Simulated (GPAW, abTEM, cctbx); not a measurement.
# (HfN)2(TaC)2: the scripts behind a bonding study

Short scripts, each with its output. The cell is a (HfN)2(TaC)2 superlattice along [001] of the rock-salt type, started at the mean lattice constant and relaxed freely, with no substrate.

**1. Relax the structure**

```text
cell
1.0
     3.189051583    0.000000000    0.000000000
     0.000000000    3.189051583    0.000000000
     0.000000000    0.000000000    9.020000000
Hf N Ta C
2 2 2 2
Direct
0.500000000 0.000000000 0.875000000
0.000000000 0.500000000 0.125000000
0.000000000 0.500000000 0.875000000
0.500000000 0.000000000 0.125000000
0.500000000 0.000000000 0.375000000
0.000000000 0.500000000 0.625000000
0.000000000 0.500000000 0.375000000
0.500000000 0.000000000 0.625000000
```

```python
from ase.constraints import FixSymmetry
from ase.filters import FrechetCellFilter
from ase.io import read, write
from ase.optimize import BFGS
from ase.parallel import parprint
from gpaw import GPAW, PW, FermiDirac

atoms = read("start.vasp")
atoms.set_constraint(FixSymmetry(atoms))
atoms.calc = GPAW(mode=PW(900), xc="PBE", kpts={"size": (7, 7, 3), "gamma": True},
                 occupations=FermiDirac(0.1), maxiter=120, symmetry={"tolerance": 1e-5}, txt="relax.txt")
BFGS(FrechetCellFilter(atoms), maxstep=0.15).run(fmax=0.03, steps=50)
parprint("cell  %.4f %.4f %.4f  %.2f %.2f %.2f" % tuple(atoms.cell.cellpar()))
parprint("volume %.3f A^3, largest force %.3f eV/A, largest stress %.2f GPa" % (atoms.get_volume(), abs(atoms.get_forces()).max(), 160.218 * abs(atoms.get_stress()).max()))
atoms.set_constraint()
write("relaxed.vasp", atoms, direct=True)
```

```console
$ OMP_NUM_THREADS=1 mpirun -n 4 gpaw python run.py > gpaw.log
```

```text
      Step        Energy          fmax
BFGS:    0      -79.076043        0.926109
BFGS:    1      -79.111995        0.773307
BFGS:    2      -79.189445        0.402244
BFGS:    3      -79.197886        0.274425
BFGS:    4      -79.201711        0.241476
BFGS:    5      -79.206226        0.174155
BFGS:    6      -79.207340        0.145242
BFGS:    7      -79.209692        0.055164
BFGS:    8      -79.210084        0.034907
BFGS:    9      -79.210222        0.032552
BFGS:   10      -79.210299        0.024209
cell  3.1887 3.1887 9.1149  90.00 90.00 90.00
volume 92.682 A^3, largest force 0.024 eV/A, largest stress 0.31 GPa
```

Time: 5.5 min on 4 cores of Arm Neoverse V1 (shared host), peak memory 1.5 GiB.

**2. Build the all-electron density and subtract free atoms**

```text
cell
1.0
     3.188747010    0.000000000    0.000000000
     0.000000000    3.188747010    0.000000000
     0.000000000    0.000000000    9.114939430
Ta Hf N C
2 2 2 2
Direct
0.500000000 0.000000000 0.383809850
0.000000000 0.500000000 0.616190150
0.500000000 0.000000000 0.867371010
0.000000000 0.500000000 0.132628990
0.000000000 0.500000000 0.877105920
0.500000000 0.000000000 0.122894080
0.000000000 0.500000000 0.376383130
0.500000000 0.000000000 0.623616870
```

```python
import numpy as np
from ase.io import read
from ase.units import Bohr
from gpaw import GPAW, PW, FermiDirac
from gpaw.calculator import GPAW as OldGPAW
from gpaw.mpi import serial_comm, world
from scipy.special import erfc
from scipy.spatial import cKDTree

atoms = read("cell.vasp")
atoms.calc = GPAW(mode=PW(550), xc="PBE", kpts={"size": (8, 8, 3), "gamma": True},
                 occupations=FermiDirac(0.1), maxiter=120, symmetry={"tolerance": 1e-5}, txt="scf.txt")
atoms.get_potential_energy()
rho = atoms.calc.get_all_electron_density(gridrefinement=2)
moments = atoms.get_magnetic_moments() if atoms.calc.get_number_of_spins() == 2 else np.zeros(len(atoms))
total = atoms.get_magnetic_moment() if moments.any() else 0.0
if world.rank == 0:
    free = OldGPAW(mode=PW(550), xc="PBE", txt=None, communicator=serial_comm)
    neutral = atoms.copy()
    neutral.set_initial_magnetic_moments(None)
    free.initialize(neutral)
    free.set_positions(neutral)
    drho = rho - free.get_all_electron_density(gridrefinement=2)
    # GPAW starts from confined atoms: exchange their smooth part for that of the datasets' free atoms
    h = np.stack(np.meshgrid(*[np.fft.fftfreq(n, 1 / n) for n in drho.shape], indexing="ij"), -1)
    gabs = np.linalg.norm(h @ atoms.cell.reciprocal(), axis=-1)
    tails = np.fft.fftn(free.get_pseudo_density(gridrefinement=2))
    g, form, v0 = np.linspace(0, gabs.max(), 1500), {}, 0
    for e in set(atoms.symbols):
        idx = atoms.symbols.search(e)
        d = free.setups[idx[0]].data
        r, w = d.rgd.r_g * Bohr, d.rgd.r_g**2 * d.rgd.dr_g
        j0 = np.sinc(2 * g[:, None] * r)
        smooth = sum(f * p**2 for f, p in zip(d.f_j, d.phit_jg)) + np.sqrt(4 * np.pi) * d.nct_g
        full = sum(f * p**2 for f, p in zip(d.f_j, d.phi_jg)) + np.sqrt(4 * np.pi) * d.nc_g
        phase = sum(np.exp(-2j * np.pi * h @ s) for s in atoms.get_scaled_positions()[idx])
        tails -= np.interp(gabs, g, j0 @ (smooth * w)) * phase * drho.size / atoms.get_volume()
        form[e] = j0 @ (full * w)
        v0 += 2 * np.pi / 3 * 14.3996 * (full * w * r**2).sum() * len(idx)  # V A^3
    tails *= 0.5 * erfc((gabs - 1.8) / 0.25)  # the tails differ at long wavelengths alone
    drho += np.fft.ifftn(tails).real  # crystal minus superposed spherical free atoms
    np.save("drho.npy", drho)
    dv = atoms.get_volume() / drho.size
    print("grid", drho.shape, " electrons %.3f" % (rho.sum() * dv), " moved by bonding %.3f e" % (abs(drho).sum() * dv / 2))
    pts = np.indices(drho.shape).reshape(3, -1).T / drho.shape @ atoms.cell
    shifts = (np.indices((3, 3, 3)).reshape(3, -1).T - 1) @ atoms.cell
    images = (atoms.positions[None] + shifts[:, None]).reshape(-1, 3)
    dist, idx = cKDTree(images).query(pts, k=4)
    out = drho.ravel()[dist[:, 0] > 0.5]
    print("deformation density beyond 0.5 A of the nuclei: max %.3f, min %.3f e/A^3" % (out.max(), out.min()))
    tie = dist < dist[:, :1] + 1e-4
    q = -np.bincount((idx % len(atoms))[tie], (drho.ravel()[:, None] / tie.sum(1, keepdims=True) * tie)[tie], len(atoms)) * dv
    print("atom        x       y       z   Voronoi charge  moment")
    for a, s, c, m in zip(atoms, atoms.get_scaled_positions(), q, moments):
        print("%-2s%-3d %7.4f %7.4f %7.4f %10.3f %10.2f" % (a.symbol, a.index + 1, *s, c, m))
    np.savez("free.npz", g=g, **form)
    print("mean inner potential of superposed free atoms %.3f V" % (v0 / atoms.get_volume()))
    print("total magnetic moment %.3f muB" % total)
```

```console
$ OMP_NUM_THREADS=1 mpirun -n 4 gpaw python run.py > gpaw.log
```

```text
grid (36, 36, 100)  electrons 316.000  moved by bonding 2.140 e
deformation density beyond 0.5 A of the nuclei: max 0.174, min -0.142 e/A^3
atom        x       y       z   Voronoi charge  moment
Ta1    0.5000  0.0000  0.3838      0.470       0.00
Ta2    0.0000  0.5000  0.6162      0.470       0.00
Hf3    0.5000  0.0000  0.8674      0.454       0.00
Hf4    0.0000  0.5000  0.1326      0.454       0.00
N 5    0.0000  0.5000  0.8771     -0.401       0.00
N 6    0.5000  0.0000  0.1229     -0.401       0.00
C 7    0.0000  0.5000  0.3764     -0.524       0.00
C 8    0.5000  0.0000  0.6236     -0.524       0.00
mean inner potential of superposed free atoms 31.401 V
total magnetic moment 0.000 muB
```

Time: 38 s.

**3. Fourier-transform the difference**

```python
from cctbx import adptbx, crystal, miller, xray
from cctbx.eltbx import tiny_pse
import numpy as np

cs = crystal.symmetry(unit_cell=(3.1887, 3.1887, 9.1149, 90, 90, 90), space_group_symbol='Hall: P 4ab 2ab -1ab')  # P4/nmm
atoms = [  # label, site, U (iso, or U11 U22 U33 U12 U13 U23 in A^2), occupancy
    ("Ta1", (0.5, 0, 0.38381), 0.0000, 1),
    ("Hf1", (0.5, 0, 0.86737), 0.0000, 1),
    ("N1", (0, 0.5, 0.87711), 0.0000, 1),
    ("C1", (0, 0.5, 0.37638), 0.0000, 1),
]
xs = xray.structure(crystal_symmetry=cs)
for label, site, u, occ in atoms:
    u = adptbx.u_cif_as_u_star(cs.unit_cell(), u) if isinstance(u, tuple) else u
    xs.add_scatterer(xray.scatterer(label, site=site, u=u, occupancy=occ))
xs.scattering_type_registry(table="wk1995")
drho = np.load("drho.npy")
T = np.array([[1, 0, 0], [0, 1, 0], [0, 0, 1]])  # conventional axes in terms of the primitive ones
dF = np.fft.ifftn(drho) * 92.68168  # electrons a conventional cell, indexed by primitive hkl
ms = miller.build_set(cs, anomalous_flag=False, d_min=0.9).sort("resolution")
iam = ms.structure_factors_from_scatterers(xs, algorithm="direct").f_calc()
p1 = xs.expand_to_p1()
z = np.array([tiny_pse.table(sc.scattering_type).atomic_number() for sc in p1.scatterers()])
x = np.array(p1.sites_frac())
free = np.load("free.npz")
print("static structure factors of the conventional cell: F in electrons, V (Mott-Bethe) in volts")
print("   h  k  l      d  |F| table  |F| free   |F| DFT   change   |V| free  |V| DFT  change %")
for h, d, table in list(zip(ms.indices(), ms.d_spacings().data(), iam.data()))[:16]:
    df = dF[tuple(np.rint(np.linalg.solve(T, h)).astype(int))]
    phase = np.exp(2j * np.pi * x @ h)
    f = sum(np.interp(1 / d, free["g"], free[sc.scattering_type]) * p for sc, p in zip(p1.scatterers(), phase))
    fz = (z * phase).sum()
    c = 14.3996 * d * d / (np.pi * cs.unit_cell().volume())
    v0, v1 = abs(fz - f) * c, abs(fz - f - df) * c
    print("%4d%3d%3d %7.4f %9.3f %9.3f %9.3f %8.3f %9.3f %8.3f %8s" % (h + (d, abs(table), abs(f), abs(f + df), abs(f + df) - abs(f), v0, v1, "%.1f" % (100 * (v1 / v0 - 1)) if v0 > 0.02 else "-")))
```

```console
$ python run.py
```

```text
static structure factors of the conventional cell: F in electrons, V (Mott-Bethe) in volts
   h  k  l      d  |F| table  |F| free   |F| DFT   change   |V| free  |V| DFT  change %
   0  0  1  9.1149    10.278    10.266    10.323    0.057     0.935    0.700    -25.1
   0  0  2  4.5575     2.693     2.686     2.701    0.015     0.245    0.229     -6.3
   0  0  3  3.0383    28.279    28.238    28.285    0.048     1.649    1.628     -1.3
   1  0  1  3.0098     6.653     6.684     6.794    0.109     0.528    0.479     -9.3
   1  0  2  2.6127   229.327   229.129   227.678   -1.451    11.250   11.739      4.4
   0  0  4  2.2787   249.667   249.279   250.011    0.733    15.534   15.346     -1.2
   1  1  0  2.2548   254.044   253.639   254.342    0.703    15.679   15.503     -1.1
   1  0  3  2.1997    28.139    28.086    28.111    0.025     1.484    1.478     -0.4
   1  1  1  2.1888     8.346     8.375     8.298   -0.077     0.502    0.520      3.6
   1  1  2  2.0209     2.173     2.172     2.218    0.046     0.152    0.143     -6.1
   1  0  4  1.8540     3.016     3.012     2.974   -0.038     0.076    0.083      8.6
   0  0  5  1.8230    39.580    39.515    39.012   -0.503     1.903    1.985      4.3
   1  1  3  1.8106    24.737    24.654    24.682    0.028     1.167    1.162     -0.4
   1  1  4  1.6028   221.068   220.625   220.730    0.105    11.325   11.312     -0.1
   2  0  0  1.5943   225.180   224.730   224.802    0.071    11.474   11.465     -0.1
   1  0  5  1.5826    37.463    37.376    37.287   -0.089     1.672    1.683      0.7
```

Time: 0.35 s on 1 core of Arm Neoverse V1 (shared host), peak memory 0.07 GiB.

**4. Propagate a plane wave with and without the bonding term**

```python
import abtem
import numpy as np
from ase.build import make_supercell
from ase.io import read

abtem.config.set({"dask.lazy": False, "fft": "fftw", "diagnostics.progress_bar": False})
M = [[0, 1, 0], [0, 0, 1], [1, 0, 0]]  # rows: x, y and beam direction in the primitive cell's axes
unit = make_supercell(read("cell.vasp"), M)
unit.set_cell(list(unit.cell.lengths()) + [90, 90, 90], scale_atoms=True)
unit.positions[:, 2] += 0.7972  # keeps atomic planes off the slice boundaries
unit.wrap()
slab = unit * (1, 1, 192)
print(slab.get_chemical_formula(), "| box %.2f x %.2f x %.2f A" % tuple(slab.cell.lengths()))

# change of the potential by bonding, from the DFT deformation density (Poisson's equation term by term)
drho = np.load("drho.npy")
prim = read("cell.vasp")
h = np.stack(np.meshgrid(*[np.fft.fftfreq(n, 1 / n) for n in drho.shape], indexing="ij"), -1).reshape(-1, 3).astype(int)
g2 = ((h @ prim.cell.reciprocal()) ** 2).sum(1)
keep = (g2 > 0) & (g2 < 2.5**2)
shape = (92, 261, 20)
vg = np.zeros(shape, complex)
hm = h[keep] @ np.array(M).T
move = np.exp(-2j * np.pi * hm[:, 2] * (0.7972 / unit.cell[2, 2] - 0.5 / shape[2]))  # the same shift, sampled at mid-points
vg[tuple(hm.T % np.array(shape)[:, None])] = -14.3996 / np.pi * (np.fft.fftn(drho).ravel() / drho.size)[keep] / g2[keep] * move
dV = np.fft.ifftn(vg).real * vg.size
dV = dV.reshape(92, 261, 2, 10).mean(3) * unit.cell[2, 2] / 2  # V A, projected in each slice
dV = np.tile(dV.transpose(2, 0, 1), (192, 1, 1))


def build(atoms):
    p = abtem.Potential(atoms, gpts=(92, 261), slice_thickness=[slab.cell[2, 2] / 384] * 384,
                        parametrization="lobato", projection="infinite", exit_planes=32).build()
    p.array[:] += BONDING * dV
    return p


def potentials():
    yield build(slab)  # atoms at rest


for label, BONDING in (("IAM", 0.0), ("DFT", 1.0)):
    print("=====", label)
    potential = build(slab)
    print("grid", potential.gpts, "slices", potential.num_slices)
    thickness = potential.exit_thicknesses
    wave = abtem.PlaneWave(energy=200000)
    dp = np.mean([wave.multislice(p).diffraction_patterns(max_angle="valid").array for p in potentials()], axis=0)
    hkl = [(0, 0, 0), (0, 0, 1), (0, 0, 2), (0, 1, 0), (0, 0, 3), (0, 1, 1), (0, 1, 2)]
    nx, ny = dp.shape[-2:]
    print("intensity of each beam, fraction of the incident wave")
    print("  t (A)" + "".join("%9s" % " ".join(map(str, h)) for h in hkl) + "  diffuse    total")
    grid = np.zeros((nx, ny), bool)
    grid[nx // 2 % 1::1, ny // 2 % 1::1] = True
    for t, a in list(zip(thickness, dp))[1:]:
        idx = [np.rint(np.array(M) @ np.linalg.solve([[1, 0, 0], [0, 1, 0], [0, 0, 1]], h)).astype(int) for h in hkl]
        print("%7.1f" % t + "".join("%9.5f" % a[nx // 2 + i[0] * 1, ny // 2 + i[1] * 1] for i in idx) + "%9.4f%9.4f" % (a[~grid].sum(), a.sum()))
```

```console
$ python run.py
```

```text
C384Hf384N384Ta384 | box 3.19 x 9.11 x 612.24 A
===== IAM
grid (92, 261) slices 384
intensity of each beam, fraction of the incident wave
  t (A)    0 0 0    0 0 1    0 0 2    0 1 0    0 0 3    0 1 1    0 1 2  diffuse    total
   51.0  0.71996  0.00028  0.00003  0.00000  0.00032  0.00002  0.00159   0.0000   0.9813
  102.0  0.47417  0.00079  0.00013  0.00001  0.00108  0.00025  0.00008   0.0000   0.9627
  153.1  0.34065  0.00104  0.00021  0.00002  0.00165  0.00050  0.00169   0.0000   0.9480
  204.1  0.40469  0.00105  0.00034  0.00003  0.00254  0.00145  0.00591   0.0000   0.9423
  255.1  0.50007  0.00103  0.00044  0.00004  0.00234  0.00143  0.01017   0.0000   0.9466
  306.1  0.57120  0.00089  0.00054  0.00005  0.00159  0.00102  0.00943   0.0000   0.9490
  357.1  0.56276  0.00085  0.00041  0.00005  0.00014  0.00078  0.01078   0.0000   0.9499
  408.2  0.47113  0.00075  0.00027  0.00004  0.00013  0.00031  0.01155   0.0000   0.9501
  459.2  0.36138  0.00127  0.00015  0.00008  0.00090  0.00020  0.00661   0.0000   0.9499
  510.2  0.31623  0.00197  0.00015  0.00010  0.00070  0.00049  0.00539   0.0000   0.9433
  561.2  0.46729  0.00169  0.00018  0.00010  0.00038  0.00121  0.00675   0.0000   0.9321
  612.2  0.64259  0.00103  0.00032  0.00007  0.00099  0.00158  0.01145   0.0000   0.9207
===== DFT
grid (92, 261) slices 384
intensity of each beam, fraction of the incident wave
  t (A)    0 0 0    0 0 1    0 0 2    0 1 0    0 0 3    0 1 1    0 1 2  diffuse    total
   51.0  0.72194  0.00008  0.00002  0.00000  0.00031  0.00001  0.00230   0.0000   0.9811
  102.0  0.48097  0.00025  0.00011  0.00001  0.00110  0.00017  0.00155   0.0000   0.9616
  153.1  0.34763  0.00040  0.00019  0.00002  0.00199  0.00039  0.00064   0.0000   0.9452
  204.1  0.40120  0.00045  0.00032  0.00002  0.00327  0.00136  0.00167   0.0000   0.9386
  255.1  0.48828  0.00061  0.00044  0.00004  0.00342  0.00159  0.00298   0.0000   0.9432
  306.1  0.55533  0.00061  0.00054  0.00004  0.00268  0.00139  0.00287   0.0000   0.9473
  357.1  0.56861  0.00064  0.00036  0.00005  0.00044  0.00155  0.00151   0.0000   0.9494
  408.2  0.49865  0.00010  0.00014  0.00004  0.00008  0.00101  0.00151   0.0000   0.9509
  459.2  0.38813  0.00037  0.00007  0.00007  0.00138  0.00069  0.00215   0.0000   0.9505
  510.2  0.31101  0.00090  0.00015  0.00010  0.00182  0.00049  0.00092   0.0000   0.9410
  561.2  0.41315  0.00069  0.00026  0.00009  0.00205  0.00079  0.00050   0.0000   0.9256
  612.2  0.59037  0.00027  0.00042  0.00008  0.00362  0.00117  0.00001   0.0000   0.9094
```

Time: 17 s.

[Outputs are excerpts: Python notices, other lines and further rows are left out; steps that failed or that the build refused (PBEsol, TPSS) are not shown.]

[Logs are printed without paths, hosts, clocks, repeated set-up lines and the standing remarks that a program may print on its own settings, such as how far it seeks lower states.]
